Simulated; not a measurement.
# Hg2Pb (built on the sites of a database entry of SrHg2), mode at Γ of 12.8i cm⁻¹, pattern of space group no. 164: energy from the parent against largest atomic shift, fitted and tested on a withheld row

System: Hg2Pb (built on the sites of a database entry of SrHg2), mode at Γ of 12.8i cm⁻¹, pattern of space group no. 164, 1 Pb and 2 Hg in the cell. Cell as run: a = 5.048, b = 5.048, c = 3.424 Å, angles 90.0, 90.0, 120.0°, 3 atoms. From the study “Hg2Pb (built on the sites of a database entry of SrHg2): a soft mode frozen in”.

Method: DFT PBEsol, scalar-relativistic, plane waves, norm-conserving pseudopotentials. Settings shared by all rows: cutoff 897.976 eV, Methfessel-Paxton occupations, smearing width 0.2 eV. How so shallow a well moves with the k mesh was not tested. Each path keeps the symmetry of its pattern, so a lower phase may lie along a pattern not tried. Spin-orbit coupling is left out, which can matter for the heavy elements here. The starting cell was built on a prototype and not taken from a measurement, so the phase need not exist.

Computed values, one withheld:

| largest atomic shift (Å) | energy from the parent (meV/atom) |
| --- | --- |
| 0 | 0.00 |
| 0.04 | -0.08 |
| 0.08 | -0.26 |
| 0.14 | -0.60 |
| 0.22 | -0.62 |
| 0.32 | ? |
| 0.45 | 9.92 |

**Question.** Fit the rows given and predict the energy from the parent at largest atomic shift = 0.32 Å.

**Law.** Measured from the parent, where it is zero, the energy is expanded in even powers of the amplitude, as for a mode whose two signs are alike. In symbols, E = c2 u² + c4 u⁴ + c6 u⁶, with energy from the parent in meV/atom.

**Fit.** Least squares on 5 rows gives c2 = -44.2792, c4 = 710.146 and c6 = -1232.44.

| largest atomic shift (Å) | computed | fit | computed − fit |
| --- | --- | --- | --- |
| 0.04 | -0.08 | -0.069 | -0.011 |
| 0.08 | -0.26 | -0.255 | -0.005 |
| 0.14 | -0.60 | -0.604 | 0.004 |
| 0.22 | -0.62 | -0.619 | -0.001 |
| 0.45 | 9.92 | 9.920 | 0.000 |

The quadratic term is negative, so the parent is unstable along this mode; the fit's minimum lies at u = 0.185 Å, 0.733 meV/atom down.

**Prediction.** At largest atomic shift = 0.32 Å the law predicts 1.589 meV/atom. The computed value is 1.72 meV/atom, 0.131 above the prediction. The row lies between fitted rows, so this is an interpolation. The miss is 23 times the rms residual of the fit, 0.006.

Wall times in the study that this comes from, which may hold more runs than are used here (PBEsol, Hg2Pb, 3 atoms, cutoff 898 eV), all on 8 threads of AMD EPYC 9R45 (Zen 5), shared host:

| run | k-mesh | q-mesh | runs | wall time |
| --- | --- | --- | --- | --- |
| SCF | 6×6×6 | – | 1 | 0.38 s |
| cell relaxation | 6×6×6 | – | 1 | 5 s |
| cell relaxation | 9×9×14 | – | 1 | 7.1 s |
| cell relaxation | 9×9×16 | – | 1 | 12 s |
| DFPT phonons | 9×9×16 | – | 1 | 41 s |
| DFPT phonons | 9×9×16 | 3×3×4 | 1 | 14 min |
| SCF | 9×9×16 | – | 7 | 1.4 to 2 s each |

[Hosts, paths, dates, database ids (printed as entryN), source tags and the programs' standing remarks are cut or masked in the printed files.]
